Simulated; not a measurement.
## linear K chain: one bond drawn out

How fast does the current decay across a gap in a linear K chain?

Calculated with an electronic-structure code; DFT PBE, plane waves, PAW; relaxation of a chain's period, in the first sound run; inputs show where later runs differ.

### Step 1. Starting point

The cell holds 1 atom: 1 K. Its edges and angles: a = 7.500 Å, b = 7.500 Å, c = 3.776 Å, α = 90.0°, β = 90.0°, γ = 90.0°. Vacuum lies along a and b. The structure's axis is c.

As a file:

```cif
data_structure
_symmetry_space_group_name_H-M 'P 1'
_symmetry_Int_Tables_number 1
_cell_length_a 7.5000
_cell_length_b 7.5000
_cell_length_c 3.7758
_cell_angle_alpha 90.000
_cell_angle_beta 90.000
_cell_angle_gamma 90.000
_cell_volume 212.39
loop_
_atom_site_label
_atom_site_type_symbol
_atom_site_fract_x
_atom_site_fract_y
_atom_site_fract_z
_atom_site_occupancy
K1 K 0.50000 0.50000 0.00000 1
```

### Step 2. Relaxation of atoms and period

Band widths follow the bond lengths, so the chain is relaxed first. The atoms and the third cell vector are free; the box across stays fixed as vacuum. Moments are seeded so that a magnetic state can form if it lies lower. A Fermi-Dirac smearing is set since the result may be a metal. The pressure printed is a third of the stress's trace over the whole box, vacuum included; only the stress along the axis is relaxed.

input.yaml reads:

```yaml
crystal:
  lattice:
    - [7.5, 0.0, 0.0]
    - [0.0, 7.5, 0.0]
    - [0.0, 0.0, 3.7758]
  atoms:
    - { symbol: K, position: [0.5, 0.5, 0.0], spin: 0.5 }
magnetization:
  spin_polarized: true
kpoints:
  mp_grid: { grid: [1, 1, 22] }
scf:
  occupations: { method: fermi_dirac, width: 0.05 }
hamiltonian:
  xc: pbe
relax:
  cell: { fix: [a, b, alpha, beta, gamma] }
  max_steps: 60
```

Command:

```sh
$ dft run input.yaml --threads 4 --pin off --max-ram 8192MiB --backend cpu --events-out ev --progress --plain --runs-dir out
```

Numbers of over 12 decimals in the logs are rounded to 6 here.

The log of the run:

```text
Engine: dft, x86_64-unknown-linux-gnu
Pseudopotentials: kind: paw
Pseudopotential: K, paw, valence charge 9, recommended cutoff 420 eV (normal), K.paw
Functional definition: PBE
  parameter kappa = 0.804
  parameter beta = 0.066725
  exchange = pbe_x(kappa = kappa, mu = beta*pi^2/3)
  correlation = pbe_c(beta = beta)
Crystal: 1 atoms, lattice volume = 212.389 Å³
Basis set: ecut = 420 eV, 4149 PW (Γ), exchange–correlation on 108×108×54 points (8 copies of the dense FFT grid, shifted against one another)
Bands: 9, of which v1, the nominal top of the filled ones, is band 5 counted from 1 (4 counted from 0)
Symmetry: 16 space group operations
Space group: P4/mmm (ITA 123), of the structure as read, at distance tolerance 6.0e-5 Å
Magnetic group: BNS 123.339 (UNI 999), of the structure as read, at distance tolerance 6.0e-5 Å
k-points: 12 of 22
Non-local potential: K, projectors of the file, l = 0: 3, l = 1: 2, l = 2: 2
PAW form: soft (Blöchl's): semilocal exchange-correlation on the pseudo side does not see the compensation charge
PAW one-centre angular grid: K, 110 points (default); XC on 64 Gauss nodes
Initial density: superposition of atomic densities (neutral atoms: chi_scale 0, normalization atom)
Starting moments: Σ|m| = 0.5 μB on 1 of 1 site
Initial wavefunctions: pseudopotential atomic-orbital guess
Functional: x = pbe(κ = 0.804, μ = 0.219515), c = pbe(β = 0.066725)
iter 1 solved again at ethr=2.47e-4 eV; its pass at ethr=3.10e-3 eV (dr2=2.22e-2 eV) is discarded
SCF iter   1: F=—  HF=-1537.465848 eV  |F-HF|=—  |Δ(HF+E_count)|=         —  Δρ=8.11e-3 (↑8.11e-3 ↓6.50e-3)  dr2=2.16e-2  dr2_m=1.03e-1  M=0.018 μB ∫|m|=0.029 μB  β_m=0.30  ethr=2.47e-4  ⟨swp⟩=1.0  Hψ=2079  notcnv=0
preconditioner: auto → none  [insulator: Δε(μ)=0.191 eV  Ē_g=2.931 eV  σ=0.050 eV  W_gap=0.74  n_scr=8 (ndim 8)  ℏωp=2.5 eV  f_vac=0.389  D(μ)=0.52/eV (n_scr^D=0)  ε∞_Penn≈1.8]
SCF iter   2: F=—  HF=-1537.491163 eV  |F-HF|=—  |Δ(HF+E_count)|=   2.53e-2  Δρ=5.53e-3 (↑5.53e-3 ↓4.87e-3)  dr2=8.03e-3  dr2_m=5.23e-2  M=0.013 μB ∫|m|=0.021 μB  β_m=0.30  ethr=2.41e-4  ⟨swp⟩=2.6  Hψ=365  notcnv=0
SCF iter   3: F=—  HF=-1537.507745 eV  |F-HF|=—  |Δ(HF+E_count)|=   1.66e-2  Δρ=3.84e-3 (↑3.55e-3 ↓3.84e-3)  dr2=1.02e-3  dr2_m=2.64e-2  M=0.009 μB ∫|m|=0.015 μB  β_m=0.30  ethr=8.93e-5  ⟨swp⟩=2.6  Hψ=421  notcnv=0
SCF iter   4: F=—  HF=-1537.515462 eV  |F-HF|=—  |Δ(HF+E_count)|=   7.72e-3  Δρ=2.62e-3 (↑2.62e-3 ↓2.62e-3)  dr2=2.29e-5  dr2_m=1.34e-2  M=0.006 μB ∫|m|=0.011 μB  β_m=0.30  ethr=1.14e-5  ⟨swp⟩=2.5  Hψ=382  notcnv=0
SCF iter   5: F=—  HF=-1537.518806 eV  |F-HF|=—  |Δ(HF+E_count)|=   3.34e-3  Δρ=1.88e-3 (↑1.88e-3 ↓1.86e-3)  dr2=9.91e-6  dr2_m=6.79e-3  M=0.005 μB ∫|m|=0.009 μB  β_m=0.30  ethr=2.54e-7  ⟨swp⟩=2.0  Hψ=326  notcnv=0
SCF iter   6: F=—  HF=-1537.520501 eV  |F-HF|=—  |Δ(HF+E_count)|=   1.69e-3  Δρ=1.33e-3 (↑1.33e-3 ↓1.33e-3)  dr2=5.79e-7  dr2_m=3.45e-3  M=0.003 μB ∫|m|=0.006 μB  β_m=0.30  ethr=1.10e-7  ⟨swp⟩=2.0  Hψ=328  notcnv=0
Mixer restart at iter 6: flushing history
spin-set hold released at iteration 6 (site moments contracting): the magnetisation degrees of freedom join the quasi-Newton model from the next iteration; the mixer history was flushed
SCF iter   7: F=—  HF=-1537.521343 eV  |F-HF|=—  |Δ(HF+E_count)|=   8.42e-4  Δρ=9.49e-4 (↑9.49e-4 ↓9.49e-4)  dr2=3.40e-7  dr2_m=1.75e-3  M=0.002 μB ∫|m|=0.005 μB  β_m=0.65  ethr=6.43e-9  ⟨swp⟩=2.9  Hψ=394  notcnv=0
SCF iter   8: F=—  HF=-1537.522203 eV  |F-HF|=—  |Δ(HF+E_count)|=   8.60e-4  Δρ=1.37e-5 (↑1.36e-5 ↓1.37e-5)  dr2=8.21e-9  dr2_m=3.62e-7  M=0.000 μB ∫|m|=0.001 μB  β_m=0.82  ethr=3.78e-9  ⟨swp⟩=3.0  Hψ=437  notcnv=0
SCF iter   9: F=—  HF=-1537.522187 eV  |F-HF|=—  |Δ(HF+E_count)|=   1.59e-5  Δρ=4.25e-6 (↑4.09e-6 ↓4.25e-6)  dr2=7.38e-10  dr2_m=3.38e-8  M=0.000 μB ∫|m|=0.000 μB  β_m=0.91  ethr=9.12e-11  ⟨swp⟩=4.2  Hψ=594  notcnv=0
SCF iter  10: F=—  HF=-1537.522187 eV  |F-HF|=—  |Δ(HF+E_count)|=   2.19e-7  Δρ=5.95e-7 (↑5.95e-7 ↓5.07e-7)  dr2=2.36e-10  dr2_m=5.77e-10  M=0.000 μB ∫|m|=0.000 μB  β_m=0.96  ethr=8.21e-12  ⟨swp⟩=3.5  Hψ=544  notcnv=0
SCF iter  11: F=—  HF=-1537.522187 eV  |F-HF|=—  |Δ(HF+E_count)|=   1.33e-8  Δρ=2.25e-7 (↑1.89e-7 ↓2.25e-7)  dr2=1.11e-10  dr2_m=6.49e-11  M=0.000 μB ∫|m|=0.000 μB  β_m=0.94  ethr=2.62e-12  ⟨swp⟩=3.1  Hψ=452  notcnv=0
SCF iter  12: F=-1537.522187 eV  HF=-1537.522187 eV  |F-HF|=6.89e-11  |Δ(HF+E_count)|=   1.92e-9  Δρ=5.33e-8 (↑3.52e-8 ↓5.33e-8)  dr2=1.02e-11  dr2_m=1.13e-12  M=0.000 μB ∫|m|=0.000 μB  ethr=1.23e-12  ⟨swp⟩=2.5  Hψ=434  notcnv=0
WARN: the starting moments were not kept: the SCF closed with an absolute magnetisation of 3.6e-6 μB, where they sum to 0.5 μB in size (1 site). That is at most 0.1 of that sum. Measured as dr2_m measures the in/out step, that magnetisation stands 4.6e-13 eV from none, at or under the dr2_threshold of 1.0e-7 eV: it is no larger than a step whose dr2_m would equal this threshold. The system may hold no moment; this SC [...]
SCF 1 converged in 12 iterations: F = -1537.522187 eV  dr2 = 1.02e-11
  greatest PAW one-centre occupation: 0.988 electrons in one spin orbital (limit 2), on the K atom at site 0 (counted from 0), in its partial waves of l = 0
relax step   1: F+E_penalty+E_count = -1537.52218738 eV  Δ(F+E_penalty+E_count) = +0.000e0 eV  max|allowed force component| = 0.000e0 eV/Å  Δτ_max = 0.0000 Å  P = -0.156 GPa  Ω = 212.389 Å³  fix = [a, b, alpha, beta, gamma]  reactions: a -0.552, b -0.552 GPa  (12 SCF iters, dr2 threshold 1.00e-7 eV, accepted)
Crystal: 1 atoms, lattice volume = 214.455 Å³
Basis set: ecut = 420 eV, 4189 PW (Γ), exchange–correlation on 108×108×54 points (8 copies of the dense FFT grid, shifted against one another)
Initial density: handed on by an earlier stage of this run
Starting moments: Σ|m| = 0.5 μB on 1 of 1 site; this step starts from the density that it was given
Initial wavefunctions: those handed on with the density
iter 1 solved again at ethr=1.67e-7 eV; its pass at ethr=3.10e-3 eV (dr2=1.51e-5 eV) is discarded
SCF iter   1: F=—  HF=-1537.529943 eV  |F-HF|=—  |Δ(HF+E_count)|=         —  Δρ=7.43e-5 (↑7.43e-5 ↓5.27e-5)  dr2=4.21e-6  dr2_m=7.70e-6  M=-0.000 μB ∫|m|=0.001 μB  β_m=0.30  ethr=1.67e-7  ⟨swp⟩=3.2  Hψ=2263  notcnv=0
preconditioner: auto → none  [insulator: Δε(μ)=0.262 eV  Ē_g=2.907 eV  σ=0.050 eV  W_gap=0.86  n_scr=8 (ndim 8)  ℏωp=2.5 eV  f_vac=0.280  D(μ)=0.46/eV (n_scr^D=0)  ε∞_Penn≈1.8]
[...]
SCF iter   5: F=-1537.557747 eV  HF=-1537.557747 eV  |F-HF|=8.17e-9  |Δ(HF+E_count)|=   1.52e-7  Δρ=6.63e-7 (↑5.79e-7 ↓6.63e-7)  dr2=2.55e-10  dr2_m=7.55e-10  M=-0.000 μB ∫|m|=0.000 μB  β_m=0.84  ethr=2.04e-10  ⟨swp⟩=2.0  Hψ=678  notcnv=0
iter 6 did not close the SCF: its close was put off for a magnetic moment that had not settled (scf_convergence_deferred on its scf_iter line)
SCF iter   6: F=-1537.557747 eV  HF=-1537.557747 eV  |F-HF|=1.32e-9  |Δ(HF+E_count)|=   1.14e-8  Δρ=2.03e-7 (↑2.03e-7 ↓1.96e-7)  dr2=7.37e-12  dr2_m=8.13e-11  M=-0.000 μB ∫|m|=0.000 μB  β_m=0.92  ethr=2.83e-12  ⟨swp⟩=1.0  Hψ=654  notcnv=0
SCF iter   7: F=-1537.557747 eV  HF=-1537.557747 eV  |F-HF|=6.37e-11  |Δ(HF+E_count)|=   2.18e-9  Δρ=3.72e-8 (↑3.72e-8 ↓3.54e-8)  dr2=3.10e-13  dr2_m=2.62e-12  M=-0.000 μB ∫|m|=0.000 μB  ethr=1.00e-12  ⟨swp⟩=1.0  Hψ=642  notcnv=0
the starting moments were not kept: the SCF closed with an absolute magnetisation of 5.8e-6 μB, where they sum to 0.5 μB in size (1 site). That is at most 0.1 of that sum. Measured as dr2_m measures the in/out step, that magnetisation stands 1.2e-12 eV from none, at or under the dr2_threshold of 1.0e-7 eV: it is no larger than a step whose dr2_m would equal this threshold.
SCF 3 converged in 7 iterations: F = -1537.557747 eV  dr2 = 3.10e-13
relax step   3: F+E_penalty+E_count = -1537.55774688 eV  Δ(F+E_penalty+E_count) = -2.778e-2 eV  max|allowed force component| = 0.000e0 eV/Å  Δτ_max = 0.0000 Å  P = -0.245 GPa  Ω = 224.809 Å³  energy of the carried Pulay correction = -1.572e-5 eV  fix = [a, b, alpha, beta, gamma]  reactions: a -0.518, b -0.518 GPa  (7 SCF iters, dr2 threshold 1.00e-7 eV, accepted)
[...]
relax step   4: F+E_penalty+E_count = -1537.57019171 eV  Δ(F+E_penalty+E_count) = -1.244e-2 eV  max|allowed force component| = 0.000e0 eV/Å  Δτ_max = 0.0000 Å  P = -0.298 GPa  Ω = 235.092 Å³  energy of the carried Pulay correction = -2.837e-5 eV  fix = [a, b, alpha, beta, gamma]  reactions: a -0.495, b -0.495 GPa  (7 SCF iters, dr2 threshold 1.00e-7 eV, accepted)
[...]
relax step   5: F+E_penalty+E_count = -1537.57177733 eV  Δ(F+E_penalty+E_count) = -1.586e-3 eV  max|allowed force component| = 0.000e0 eV/Å  Δτ_max = 0.0000 Å  P = -0.316 GPa  Ω = 239.321 Å³  energy of the carried Pulay correction = -3.348e-5 eV  fix = [a, b, alpha, beta, gamma]  reactions: a -0.486, b -0.486 GPa  (7 SCF iters, dr2 threshold 2.31e-8 eV, accepted)
[...]
relax step   6: F+E_penalty+E_count = -1537.57190552 eV  Δ(F+E_penalty+E_count) = -1.282e-4 eV  max|allowed force component| = 0.000e0 eV/Å  Δτ_max = 0.0000 Å  P = -0.322 GPa  Ω = 240.859 Å³  energy of the carried Pulay correction = -3.533e-5 eV  fix = [a, b, alpha, beta, gamma]  reactions: a -0.483, b -0.483 GPa  (6 SCF iters, accepted)
Basis set: ecut = 420 eV, 4679 PW (Γ), exchange–correlation on 108×108×60 points (8 copies of the dense FFT grid, shifted against one another)
Initial wavefunctions: pseudopotential atomic-orbital guess (no wavefunctions were taken with the density)
iter 1 solved again at ethr=1.80e-7 eV; its pass at ethr=3.10e-3 eV (dr2=1.62e-5 eV) is discarded
SCF iter   1: F=—  HF=-1537.572139 eV  |F-HF|=—  |Δ(HF+E_count)|=         —  Δρ=1.33e-5 (↑1.33e-5 ↓1.33e-5)  dr2=2.42e-7  dr2_m=1.45e-12  M=-0.000 μB ∫|m|=0.000 μB  β_m=0.30  ethr=1.80e-7  ⟨swp⟩=3.6  Hψ=2434  notcnv=0
preconditioner: auto → none  [insulator: Δε(μ)=0.207 eV  Ē_g=2.801 eV  σ=0.050 eV  W_gap=0.78  n_scr=10 (ndim 8)  ℏωp=2.4 eV  f_vac=0.271  D(μ)=0.74/eV (n_scr^D=0)  ε∞_Penn≈1.7]
SCF iter   2: F=—  HF=-1537.572079 eV  |F-HF|=—  |Δ(HF+E_count)|=   6.00e-5  Δρ=9.12e-6 (↑9.12e-6 ↓9.12e-6)  dr2=1.05e-7  dr2_m=9.35e-13  M=-0.000 μB ∫|m|=0.000 μB  β_m=0.58  ethr=2.69e-9  ⟨swp⟩=2.2  Hψ=291  notcnv=0
SCF iter   3: F=—  HF=-1537.572087 eV  |F-HF|=—  |Δ(HF+E_count)|=   7.93e-6  Δρ=9.98e-7 (↑9.98e-7 ↓9.96e-7)  dr2=1.26e-9  dr2_m=2.42e-13  M=-0.000 μB ∫|m|=0.000 μB  β_m=0.62  ethr=1.17e-9  ⟨swp⟩=2.6  Hψ=314  notcnv=0
SCF iter   4: F=—  HF=-1537.572087 eV  |F-HF|=—  |Δ(HF+E_count)|=   9.98e-8  Δρ=1.07e-7 (↑1.04e-7 ↓1.07e-7)  dr2=5.64e-11  dr2_m=5.20e-14  M=-0.000 μB ∫|m|=0.000 μB  β_m=0.78  ethr=1.40e-11  ⟨swp⟩=2.3  Hψ=294  notcnv=0
SCF iter   5: F=-1537.572087 eV  HF=-1537.572087 eV  |F-HF|=4.77e-12  |Δ(HF+E_count)|=   3.28e-8  Δρ=9.51e-9 (↑8.05e-9 ↓9.51e-9)  dr2=1.54e-12  dr2_m=7.30e-15  M=-0.000 μB ∫|m|=0.000 μB  ethr=1.00e-12  ⟨swp⟩=5.3  Hψ=721  notcnv=0
the starting moments were not kept: the SCF closed with an absolute magnetisation of 3.4e-7 μB, where they sum to 0.5 μB in size (1 site). That is at most 0.1 of that sum. Measured as dr2_m measures the in/out step, that magnetisation stands 4.0e-15 eV from none, at or under the dr2_threshold of 1.0e-11 eV: it is no larger than a step whose dr2_m would equal this threshold.
SCF 7 converged in 5 iterations: F = -1537.572087 eV  dr2 = 1.54e-12
relax step   7: F+E_penalty+E_count = -1537.57208708 eV  Δ(F+E_penalty+E_count) = -1.816e-4 eV  max|allowed force component| = 0.000e0 eV/Å  Δτ_max = 0.0000 Å  P = -0.320 GPa  Ω = 240.859 Å³  fix = [a, b, alpha, beta, gamma]  reactions: a -0.483, b -0.483 GPa  stress off target by 6.60e-3 GPa on what of the cell is left free  SCF on the basis re-selected at this cell (its energy is not comparable with the rows above)  (5 SCF iters)
basis re-selected at this cell: Δ(F+E_penalty+E_count) = -1.816e-4 eV, ΔP = +0.002 GPa vs the last step (what re-selecting the basis moved, of the pressure what is left beyond the Pulay correction that the steps carried, after the strain that the cell walked since its last selection, with what the two solves' SCF thresholds leave and, on support functions, any second-order correction that the steps lacked; it is no measure of the basis error at this ecutwfc). The dense FFT grid was sized anew with the basis: this SCF ran on 54×54×30 points, the steps before it on 54×54×27, so part of this shift can come from that change (see relax.cell in the input reference). [rest of the remark cut]
SCF converged after 5 iterations
Magnetization: -0.0000 μB (4.5000 up, 4.5000 down)
Absolute magnetization: 0.0000 μB (∫|ρ↑−ρ↓|, with the PAW one-centre terms)
Spin contamination: 0.0000 ħ² per cell (⟨S²⟩ above its minimum at these occupations)
Per-site moments (μB) at R_I (Å): [(-7.369144053849976e-8, 1.766297)]
Free energy (F): -1537.572087 eV
Harris-Foulkes:  -1537.572087 eV  (|F-HF|=4.77e-12)
Internal energy: -1537.565360 eV  (E = F + TS)
E sigma→0 (E₀):  -1537.568724 eV
Entropy (-TS):   -0.006727 eV (-6.727 meV/atom)
Fermi energy:    -1.464893 eV
--- Per-component energies (eV) ---
  E_band       = -174.564897
  E_kinetic    = 250.894112
  E_local      = -1054.072979  (includes V_loc(G=0)·N_el)
  E_nonlocal   = 13.000047
  E_hartree    = 403.181808
  E_xc         = -132.871562
  E_vxc        = -161.873341  (∫ρ·V_xc dr)
  E_paw        = -781.826820  (= ΣΔE_a)
  E_vpaw       = -28.876369  (= ΣTr[D̂ρ^β])
  E_aug_tail   = -0.000003  (compensation charges beyond the density's cutoff)
  E_ewald      = -235.869963
  E_smearing   = -0.006727  (= −TS)
  E_closure    = 0.000000  (closes the sum)
  Σ components = -1537.572087   (vs F -1537.572087, Δ=0.00e0)
--- Forces (eV/Å), atoms counted from 1 ---
  atom   1  K     -0.00000000    -0.00000000     0.00000000
  max |Σ_I F_I| component: 6.31e-30 eV/Å
--- Stress (GPa, compression-positive) ---
       -0.482883       0.000000       0.000000
        0.000000      -0.482883       0.000000
        0.000000       0.000000       0.006604
  P = ⅓ Tr σ = -0.3197 GPa (-3.197 kbar)
--- Relaxed structure (6 steps of the walk, 6 accepted, 1 SCFs on fresh bases) ---
  F+E_penalty+E_count = -1537.57208708 eV   max|allowed force component| = 0.000e0 eV/Å   (the final SCF, on the basis selected at the relaxed cell)
  cell:  # Å, volume = 240.8587 Å³
    - [7.5, 0.0, 0.0]
    - [0.0, 7.5, 0.0]
    - [0.0, 0.0, 4.281933]
  atoms:
    - { symbol: K, position: [0.5, 0.5, 0.0] }
```

The job ended after 11 s (4 threads of AMD EPYC 7R43, shared host; peak memory 0.46 GiB; 35 s of CPU time).

Relaxation path:

| step | energy less that of the first step (eV) | largest force component (eV/Å) | pressure (GPa) | volume (Å³) |
| --- | --- | --- | --- | --- |
| 1 | 0.0000 | 0.0000 | -0.16 | 212.39 |
| 2 | -0.0078 | 0.0000 | -0.17 | 214.46 |
| 3 | -0.0356 | 0.0000 | -0.25 | 224.81 |
| 4 | -0.0480 | 0.0000 | -0.30 | 235.09 |
| 5 | -0.0496 | 0.0000 | -0.32 | 239.32 |
| 6 | -0.0497 | 0.0000 | -0.32 | 240.86 |
| 7* | -0.0499 | 0.0000 | -0.32 | 240.86 |

Relaxation steps marked * repeat the geometry before them on a plane-wave basis chosen anew for their cell, so energy and pressure can jump there.

| cell as run | before | after | change |
| --- | --- | --- | --- |
| c (Å) | 3.776 | 4.282 | +13.4 % |

Final coordinates:

```
K
1.0
     7.50000    0.00000    0.00000
     0.00000    7.50000    0.00000
     0.00000    0.00000    4.28193
K
1
Direct
  0.50000 0.50000 0.00000
```

Numbers from this step:

```yaml
energy_at_zero_smearing: -1537.5687 eV
cell_length_along_the_wire: 4.282 Å
```

The cell's length comes to 4.282 Å with no moment. That is +13 % against the start, more than a small adjustment.

The cell grew by 13.4 % in its periodic edges.

(Part 1 of 4 ends here.)

[Logs are printed without paths, hosts, clocks, repeated set-up lines and the standing remarks that a program may print on its own settings, such as how far it seeks lower states.]

[Hosts, paths, dates, database ids (printed as entryN), source tags and the programs' standing remarks are cut or masked in the printed files.]
